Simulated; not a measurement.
**ZrSe2 (1T monolayer): band gap by G0W0 on LDA**

Aim: the quasiparticle gap of ZrSe2 (1T monolayer), starting from LDA.

Calculated with an electronic-structure code; LDA, then G0W0 on it, plane waves, PAW.

### Step 1. Starting point

The cell holds 3 atoms: 1 Zr and 2 Se. Its edges and angles: a = 3.790 Å, b = 3.790 Å, c = 33.500 Å, α = 90.0°, β = 90.0°, γ = 120.0°. Vacuum lies along c.

The start is a generated structure, not a measured one. The default PAW set here is soft_2. Its files were made with PBE. The Coulomb interaction is cut off across the vacuum.

### Step 2. Relaxing the structure

The structure is relaxed first.

This step: DFT, LDA, plane waves, PAW.

input.yaml reads:

```yaml
crystal:
  lattice:
    - [3.79, 0.0, 0.0]
    - [-1.895, 3.2822362803, 0.0]
    - [0.0, 0.0, 33.5]
  atoms:
    - { symbol: Zr, position: [0.0, 0.0, 0.5] }
    - { symbol: Se, position: [0.3333333333, 0.6666666667, 0.5471641791] }
    - { symbol: Se, position: [0.6666666667, 0.3333333333, 0.4528358209] }
  periodic: [true, true, false]
kpoints:
  mp_grid: { grid: [6, 6, 1] }
hamiltonian:
  xc: lda
scf:
  occupations: { method: fermi_dirac, width: 0.02 }
relax:
  f_tol: 0.01
  max_steps: 100
  cell: {}
output:
  write_density: true
  write_potential: true
  elf: true
  volumetric_format: npy
```

Launch:

```sh
$ dft run input.yaml --threads 4 --pin off --max-ram 17510MiB --backend cpu --events-out ev --progress --plain --runs-dir out
```

Numbers of over 12 decimals in the logs are rounded to 6 here.

The program printed:

```text
Engine: dft, aarch64-unknown-linux-gnu
Pseudopotentials: kind: paw
Pseudopotential: Zr, paw, valence charge 12, recommended cutoff 420 eV (normal), Zr.paw
Pseudopotential: Se, paw, valence charge 16, recommended cutoff 420 eV (normal), Se.paw
Functional definition: SPW92
  exchange = slater_x
  correlation = pw_c
Crystal: 3 atoms, lattice volume = 416.729 Å³
Basis set: ecut = 420 eV, 8175 PW (Γ)
Bands: 27, of which v1, the nominal top of the filled ones, is band 22 counted from 1 (21 counted from 0)
Symmetry: 12 space group operations
Space group: P-3m1 (ITA 164), of the structure as read, at distance tolerance 7.5e-5 Å
k-points: 7 of 36
Non-local potential: Zr, projectors of the file, l = 0: 3, l = 1: 2, l = 2: 2, l = 3: 2
Non-local potential: Se, projectors of the file, l = 0: 2, l = 1: 2, l = 2: 3, l = 3: 1
PAW form: soft (Blöchl's): semilocal exchange-correlation on the pseudo side does not see the compensation charge
PAW frozen core: Zr, regenerated for the run's functional, and the local potential with it (the file was generated under x = pbe(κ = 0.804, μ = 0.219515), c = pbe(β = 0.066725))
PAW frozen core: Se, regenerated for the run's functional, and the local potential with it (the file was generated under x = pbe(κ = 0.804, μ = 0.219515), c = pbe(β = 0.066725))
PAW one-centre angular grid: Zr, 590 points (default); XC on 64 Gauss nodes
PAW one-centre angular grid: Se, 590 points (default); XC on 64 Gauss nodes
Initial density: superposition of atomic densities (neutral atoms: chi_scale 0, normalization atom), corrected by the library's trained network
Initial wavefunctions: pseudopotential atomic-orbital guess
Functional: x = slater, c = lda
SCF iter   1: F=—  HF=-14847.783117 eV  |F-HF|=—  |Δ(HF+E_count)|=         —  Δρ=1.97e-3  dr2=6.42e-3  ethr=1.77e-3  ⟨swp⟩=12.9  Hψ=1123  notcnv=0
preconditioner: auto → Resta (q_TF=auto, 1.876 Å⁻¹)  ε∞=1.9  [insulator: Δε(μ)=0.399 eV  Ē_g=7.726 eV  σ=0.020 eV  W_gap=1.00  n_scr=20 (ndim 8)  ℏωp=7.3 eV  f_vac=0.794  D(μ)=0.00/eV (n_scr^D=0)  ε∞_Penn≈1.9  vacuum switching on, ρ_ref=4.3e-3 e/Å³]
SCF iter   2: F=—  HF=-14847.778368 eV  |F-HF|=—  |Δ(HF+E_count)|=   4.75e-3  Δρ=1.04e-3  dr2=2.23e-3  ethr=1.46e-5  ⟨swp⟩=4.0  Hψ=550  notcnv=0  defer=5
SCF iter   3: F=—  HF=-14847.779023 eV  |F-HF|=—  |Δ(HF+E_count)|=   6.55e-4  Δρ=4.87e-4  dr2=2.89e-3  ethr=5.06e-6  ⟨swp⟩=2.7  Hψ=298  notcnv=0  defer=5
SCF iter   4: F=—  HF=-14847.778681 eV  |F-HF|=—  |Δ(HF+E_count)|=   3.43e-4  Δρ=7.58e-5  dr2=2.49e-5  ethr=5.06e-6  ⟨swp⟩=2.9  Hψ=273  notcnv=0  defer=5
SCF iter   5: F=—  HF=-14847.778687 eV  |F-HF|=—  |Δ(HF+E_count)|=   5.96e-6  Δρ=2.23e-5  dr2=1.94e-6  ethr=5.65e-8  ⟨swp⟩=3.4  Hψ=417  notcnv=0  defer=5
SCF iter   6: F=—  HF=-14847.778690 eV  |F-HF|=—  |Δ(HF+E_count)|=   3.25e-6  Δρ=6.56e-6  dr2=4.34e-7  ethr=4.40e-9  ⟨swp⟩=3.0  Hψ=407  notcnv=0  defer=5
SCF iter   7: F=-14847.778690 eV  HF=-14847.778690 eV  |F-HF|=1.66e-7  |Δ(HF+E_count)|=   9.49e-8  Δρ=2.81e-6  dr2=4.76e-8  ethr=2.27e-10  ⟨swp⟩=14.0  Hψ=1618  notcnv=0
SCF 1 converged in 7 iterations: F = -14847.778690 eV  dr2 = 4.76e-8
  greatest PAW one-centre occupation: 1.000 electrons in one spin orbital (limit 2), on the Se atom at site 2 (counted from 0), in its partial waves of l = 2
relax step   1: F+E_penalty+E_count = -14847.77869019 eV  Δ(F+E_penalty+E_count) = +0.000e0 eV  max|allowed force component| = 5.030e-1 eV/Å  Δτ_max = 0.0000 Å  P = -2.634 N/m  Ω = 416.729 Å³  fix = [c, alpha, beta]  reactions: c -0.000 N/m  (7 SCF iters, dr2 threshold 1.00e-7 eV, accepted)
[...]
relax step   2: F+E_penalty+E_count = -14847.70344156 eV  Δ(F+E_penalty+E_count) = +7.525e-2 eV  max|allowed force component| = 1.177e0 eV/Å  Δτ_max = 0.1327 Å  P = +2.614 N/m  Ω = 404.886 Å³  energy of the carried Pulay correction = +3.929e-4 eV  fix = [c, alpha, beta]  (7 SCF iters, dr2 threshold 3.00e-7 eV, rejected (line search))
[...]
relax step   3: F+E_penalty+E_count = -14847.82719030 eV  Δ(F+E_penalty+E_count) = -4.850e-2 eV  max|allowed force component| = 4.691e-2 eV/Å  Δτ_max = 0.0191 Å  P = -0.365 N/m  Ω = 403.676 Å³  energy of the carried Pulay correction = +4.337e-4 eV  fix = [c, alpha, beta]  reactions: c -0.000 N/m  (10 SCF iters, accepted)
[...]
relax step   4: F+E_penalty+E_count = -14847.82806628 eV  Δ(F+E_penalty+E_count) = -8.760e-4 eV  max|allowed force component| = 4.953e-3 eV/Å  Δτ_max = 0.0006 Å  P = +0.029 N/m  Ω = 401.085 Å³  energy of the carried Pulay correction = +5.215e-4 eV  fix = [c, alpha, beta]  reactions: c +0.000 N/m  (5 SCF iters, dr2 threshold 1.92e-7 eV, accepted)
[...]
relax step   5: F+E_penalty+E_count = -14847.82758328 eV  Δ(F+E_penalty+E_count) = +4.830e-4 eV  max|allowed force component| = 5.135e-3 eV/Å  Δτ_max = 0.0000 Å  P = +0.028 N/m  Ω = 401.085 Å³  fix = [c, alpha, beta]  reactions: c +0.000 N/m  stress off target by 2.81e-2 N/m on what of the cell is left free  SCF on the basis re-selected at this cell (its energy is not comparable with the rows above)  (7 SCF iters)
basis re-selected at this cell: Δ(F+E_penalty+E_count) = +4.830e-4 eV, ΔP = -0.001 N/m vs the last step (what re-selecting the basis moved, of the pressure what is left beyond the Pulay correction that the steps carried, after the strain that the cell walked since its last selection, with what the two solves' SCF thresholds leave and, on support functions, any second-order correction that the steps lacked; it is no measure of the basis error at this ecutwfc). The dense FFT grid was sized anew with the basis: this SCF ran on 25×25×225 points, the steps before it on 27×27×225, so part of this shift can come from that change (see relax.cell in the input reference). [rest of the remark cut]
WARN: The output density's exchange-correlation potential varies sharply where the density is thin. Do not read a vacuum level from v_tot or v_xc, or from such a field of the output density. On a cell that repeats whose density bears no net charge and no dipole along the vacuum's axis use v_es (v_loc + v_h of the components); under efield.dipole_correction with no amplitude use v_es + v_field, which holds any externa [...]
SCF converged after 7 iterations
Free energy (F): -14847.827583 eV
Harris-Foulkes:  -14847.827583 eV  (|F-HF|=3.27e-11)
Internal energy: -14847.827554 eV  (E = F + TS)
E sigma→0 (E₀):  -14847.827568 eV
Entropy (-TS):   -0.000030 eV (-0.010 meV/atom)
Fermi energy:    -5.537757 eV
--- Per-component energies (eV) ---
  E_band       = -1534.448670
  E_kinetic    = 573.972547
  E_local      = -104230.458738  (includes V_loc(G=0)·N_el)
  E_nonlocal   = -1096.942877
  E_hartree    = 51631.289741
  E_xc         = -369.146179
  E_vxc        = -389.468303  (∫ρ·V_xc dr)
  E_paw        = -6501.639274  (= ΣΔE_a)
  E_vpaw       = 345.870519  (= ΣTr[D̂ρ^β])
  E_aug_tail   = -0.001188  (compensation charges beyond the density's cutoff)
  E_ewald      = 45140.293288
  E_core_change = 4.805125  (= ΣΔE_core)
  E_smearing   = -0.000030  (= −TS)
  E_closure    = -0.000000  (closes the sum)
  Σ components = -14847.827583   (vs F -14847.827583, Δ=0.00e0)
--- Forces (eV/Å), atoms counted from 1 ---
  atom   1  Zr     0.00000000     0.00000000     0.00000000
  atom   2  Se    -0.00000000     0.00000000     0.00513484
  atom   3  Se     0.00000000    -0.00000000    -0.00513484
  max |Σ_I F_I| component: 8.67e-19 eV/Å
--- 2D stress c σ (N/m, compression-positive) ---
        0.028068      -0.000000      -0.000000
       -0.000000       0.028068       0.000000
       -0.000000       0.000000       0.000000
  P = ½ c Tr σ = 0.0281 N/m
--- Band table (eV; the first three rows and the last of 7) ---
  k-point 0: bands = [... 18 lower, -8.3531, -6.9957, -5.6804, -5.6804, -4.6808, -4.6808, -4.0825, -1.1817, ... 1 higher]
  k-point 1: bands = [... 18 lower, -8.2253, -7.4277, -6.4986, -6.4259, -4.7281, -3.8514, -3.5617, -2.0407, ... 1 higher]
  k-point 2: bands = [... 18 lower, -8.5911, -8.1909, -6.9454, -6.8232, -5.2019, -3.2410, -2.9850, -1.3323, ... 1 higher]
  k-point 6: bands = [... 18 lower, -9.3426, -7.9470, -7.9470, -7.8035, -3.8805, -3.2688, -3.2688, -1.1544, ... 1 higher]
  the weakly bound empty levels are not read free of the cell's end (no_gap_told)
--- Relaxed structure (4 steps of the walk, 3 accepted, 1 SCFs on fresh bases) ---
  F+E_penalty+E_count = -14847.82758328 eV   max|allowed force component| = 5.135e-3 eV/Å   (the final SCF, on the basis selected at the relaxed cell)
  cell:  # Å, volume = 401.0851 Å³
    - [3.718181, 0.0, 0]
    - [-1.859091, 3.220039, 0]
    - [0, 0, 33.5]
  atoms:
    - { symbol: Zr, position: [0, 0, 0.500000] }
    - { symbol: Se, position: [0.333333, 0.666667, 0.546612] }
    - { symbol: Se, position: [0.666667, 0.333333, 0.453388] }
```

It took 8.2 s on 4 threads of Arm Neoverse V1, shared host; peak memory 0.69 GiB.

Step by step:

| step | energy less that of the first step (eV) | largest force component (eV/Å) | volume (Å³) |
| --- | --- | --- | --- |
| 1 | 0.0000 | 0.5030 | 416.73 |
| 2 | 0.0752 | 1.1770 | 404.89 |
| 3 | -0.0485 | 0.0469 | 403.68 |
| 4 | -0.0494 | 0.0050 | 401.09 |
| 5* | -0.0489 | 0.0051 | 401.09 |

Relaxation steps marked * repeat the geometry before them on a plane-wave basis chosen anew for their cell, so energy and pressure can jump there. Relaxation step 2 was tried and not accepted.

The run keeps the 12 symmetry operations that it works with, so distortions that break them were not tested.

| cell as run | before | after | change |
| --- | --- | --- | --- |
| a (Å) | 3.790 | 3.718 | -1.9 % |
| b (Å) | 3.790 | 3.718 | -1.9 % |

The atoms that moved most (Å, along periodic axes as changes of fractional coordinates times the final cell, across vacuum about the mean position):

| atom | dx | dy | dz | length |
| --- | --- | --- | --- | --- |
| Se3 | 0.000 | 0.000 | 0.019 | 0.019 |
| Se2 | 0.000 | 0.000 | -0.019 | 0.019 |

The relaxed structure:

```xyz
3
Lattice="3.7182 0.0000 0.0000 -1.8591 3.2200 0.0000 0.0000 0.0000 33.5000" Properties=species:S:1:pos:R:3
Zr    0.0000    0.0000   16.7500
Se    0.0000    2.1467   18.3115
Se    1.8591    1.0733   15.1885
```

The program's warnings for this run: xc potential rough in thin density.

### Step 3. Bands along the symmetry lines

Levels along a band path and on the mesh show where this functional puts the band edges.

The cell differs from the one that the last finished run ended in (c 33.500 → 29.400 Å).

input.yaml reads:

```yaml
crystal:
  lattice:
    - [3.7181811672, 0.0, 0.0]
    - [-1.8590905836, 3.2200393467, 0.0]
    - [0.0, 0.0, 29.4]
  atoms:
    - { symbol: Zr, position: [0.0, 0.0, 0.5] }
    - { symbol: Se, position: [0.3333333333, 0.6666666667, 0.5531120777] }
    - { symbol: Se, position: [0.6666666667, 0.3333333333, 0.4468879223] }
  periodic: [true, true, false]
kpoints:
  mp_grid: { grid: [6, 6, 1] }
  band_path:
    path:
      - [0, 0, 0]
      - [0.5, 0, 0]
      - [0.3333333333333, 0.3333333333333, 0]
      - [0, 0, 0]
    npoints: 10
hamiltonian:
  xc: lda
scf:
  occupations: { method: fermi_dirac, width: 0.02 }
  n_extra_bands: 5
output:
  eigenvalues: true
  forces: true
  stress: true
  write_density: true
  write_potential: true
  elf: true
  volumetric_format: npy
```

The program printed:

```text
[...]
Crystal: 3 atoms, lattice volume = 351.997 Å³
Basis set: ecut = 420 eV, 6879 PW (Γ)
Bands: 27, of which v1, the nominal top of the filled ones, is band 22 counted from 1 (21 counted from 0)
Symmetry: 12 space group operations
[...]
k-points: 7 of 36
[...]
SCF iter   1: F=—  HF=-14847.832256 eV  |F-HF|=—  |Δ(HF+E_count)|=         —  Δρ=2.12e-3  dr2=5.71e-3  ethr=1.77e-3  ⟨swp⟩=12.1  Hψ=1101  notcnv=0
[...]
SCF iter   7: F=-14847.827580 eV  HF=-14847.827580 eV  |F-HF|=1.40e-7  |Δ(HF+E_count)|=   5.52e-8  Δρ=3.17e-6  dr2=3.06e-8  ethr=2.27e-10  ⟨swp⟩=20.1  Hψ=1856  notcnv=0
SCF 1 converged in 7 iterations: F = -14847.827580 eV  dr2 = 3.06e-8
[...]
NSCF: frozen V_eff on 31 k-points
[...]
SCF converged after 7 iterations
Free energy (F): -14847.827580 eV
[...]
Internal energy: -14847.827551 eV  (E = F + TS)
E sigma→0 (E₀):  -14847.827565 eV
Entropy (-TS):   -0.000030 eV (-0.010 meV/atom)
Fermi energy:    -5.537419 eV
[...]
--- Forces (eV/Å), atoms counted from 1 ---
  atom   1  Zr    -0.00000000    -0.00000000     0.00000000
  atom   2  Se     0.00000000     0.00000000     0.00520530
  atom   3  Se    -0.00000000    -0.00000000    -0.00520530
  max |Σ_I F_I| component: 1.05e-30 eV/Å
--- 2D stress c σ (N/m, compression-positive) ---
        0.028125       0.000000       0.000000
        0.000000       0.028125       0.000000
        0.000000       0.000000       0.000000
  P = ½ c Tr σ = 0.0281 N/m
--- Band table (eV; the first three rows and the last of 7) ---
  k-point 0: bands = [... 18 lower, -8.3528, -6.9953, -5.6800, -5.6800, -4.6805, -4.6805, -4.0821, -1.1810, ... 1 higher]
  k-point 1: bands = [... 18 lower, -8.2249, -7.4274, -6.4983, -6.4255, -4.7278, -3.8510, -3.5614, -2.0403, ... 1 higher]
  k-point 2: bands = [... 18 lower, -8.5908, -8.1906, -6.9450, -6.8229, -5.2015, -3.2406, -2.9847, -1.3319, ... 1 higher]
  k-point 6: bands = [... 18 lower, -9.3423, -7.9467, -7.9467, -7.8032, -3.8801, -3.2685, -3.2685, -1.1541, ... 1 higher]
```

The job ended after 3.6 s (4 threads; peak memory 0.63 GiB).

This step gave:

```
filled bands                    : 22
gap                             : 0.2934 eV
valence top at                  : Γ
conduction bottom at            : M
least direct gap                : 0.9996 eV
cell height                     : 29.4 Å
thickness between outer atoms   : 3.123 Å
ionisation potential (top face) : 5.680 eV
electron affinity (top face)    : 5.387 eV
```

Over mesh and path the gap is 0.293 eV, from k = Γ to k = (0.500, 0.000, 0.000). The least direct gap found is 1.000 eV, at k = Γ. The program's warnings for this run: xc potential rough in thin density.

Electronic bands along the path, in eV, zero at the top of the highest nominally filled band:

| point | band 19 | band 20 | band 21 | band 22 | band 23 | band 24 | band 25 | band 26 |
| --- | --- | --- | --- | --- | --- | --- | --- | --- |
| Γ | -2.67 | -1.32 | 0.00 | 0.00 | 1.00 | 1.00 | 1.60 | 4.50 |
| halfway | -2.74 | -2.48 | -1.05 | -0.88 | 0.70 | 2.21 | 2.43 | 3.72 |
| M | -2.77 | -2.62 | -1.62 | -1.10 | 0.29 | 2.63 | 3.03 | 4.96 |
| halfway | -2.69 | -2.54 | -2.20 | -1.69 | 1.13 | 2.59 | 2.72 | 4.24 |
| K | -3.66 | -2.27 | -2.27 | -2.12 | 1.80 | 2.41 | 2.41 | 4.53 |
| halfway | -3.06 | -2.24 | -1.88 | -0.89 | 1.30 | 1.73 | 2.78 | 3.81 |
| Γ | -2.67 | -1.32 | 0.00 | 0.00 | 1.00 | 1.00 | 1.60 | 4.50 |

Valence density in the ca plane at fractional y = 0.000, with atoms of Zr within 0.2 Å of it. It is the smooth field of the valence electrons, not physical close to the nuclei.

Ten steps, logarithmic in the rise over the least value, from '0' (0.0 e/Å³) to '9' (3.9 e/Å³), each cell a mean:
```
00000000000000000012237999853211000000000000
00000000000000000112335888743221000000000000
00000000000000000123444555444332100000000000
00000000000000001234444333444432100000000000
00000000000000001234554333445543100000000000
00000000000000001234544333445443100000000000
00000000000000000133444444444432100000000000
00000000000000000123345677543321100000000000
00000000000000000012236999853211000000000000
00000000000000000011247999953211000000000000
```
Columns run along c (16.0 Å, from fractional 0.20 to 0.75 of the cell), rows up along a (3.7 Å). Atoms in or near the plane, at fractional coordinates: Zr at (0.50, 0.00).

Electrostatic potential energy in the ca plane at fractional y = 0.000, with atoms of Zr within 0.2 Å of it. With pseudopotentials it is smooth inside the atoms' cores, unlike the true potential.

Ten even steps from '0' (-41 eV) to '9' (0 eV), each cell a mean:
```
99999999999999999999872000058999999999999999
99999999999999999999885100378999999999999999
99999999999999999999887655788999999999999999
99999999999999999998888888888889999999999999
99999999999999999998788888887789999999999999
99999999999999999998888888888889999999999999
99999999999999999999888777788899999999999999
99999999999999999999986422578999999999999999
99999999999999999999873000168999999999999999
99999999999999999999861000048999999999999999
```
Columns run along c (16.0 Å, from fractional 0.20 to 0.75 of the cell; values clipped at the 3rd and 97th percentile), rows up along a (3.7 Å). Atoms in or near the plane, at fractional coordinates: Zr at (0.50, 0.00).

(Continued in part 2 of 2.)

[Paths, hosts, dates, memory and timing lines, banners, echoed tables and standing remarks are left out of the program output.]

[Logs are printed without paths, hosts, clocks, repeated set-up lines and the standing remarks that a program may print on its own settings, such as how far it seeks lower states.]

[Runs of the session that timed out or met a known fault of the program may be left out.]

[Cells called generated may have been cut or substituted from an entry of the Crystallography Open Database or the Materials Project.]

[Hosts, paths, dates, database ids (printed as entryN), source tags and the programs' standing remarks are cut or masked in the printed files.]
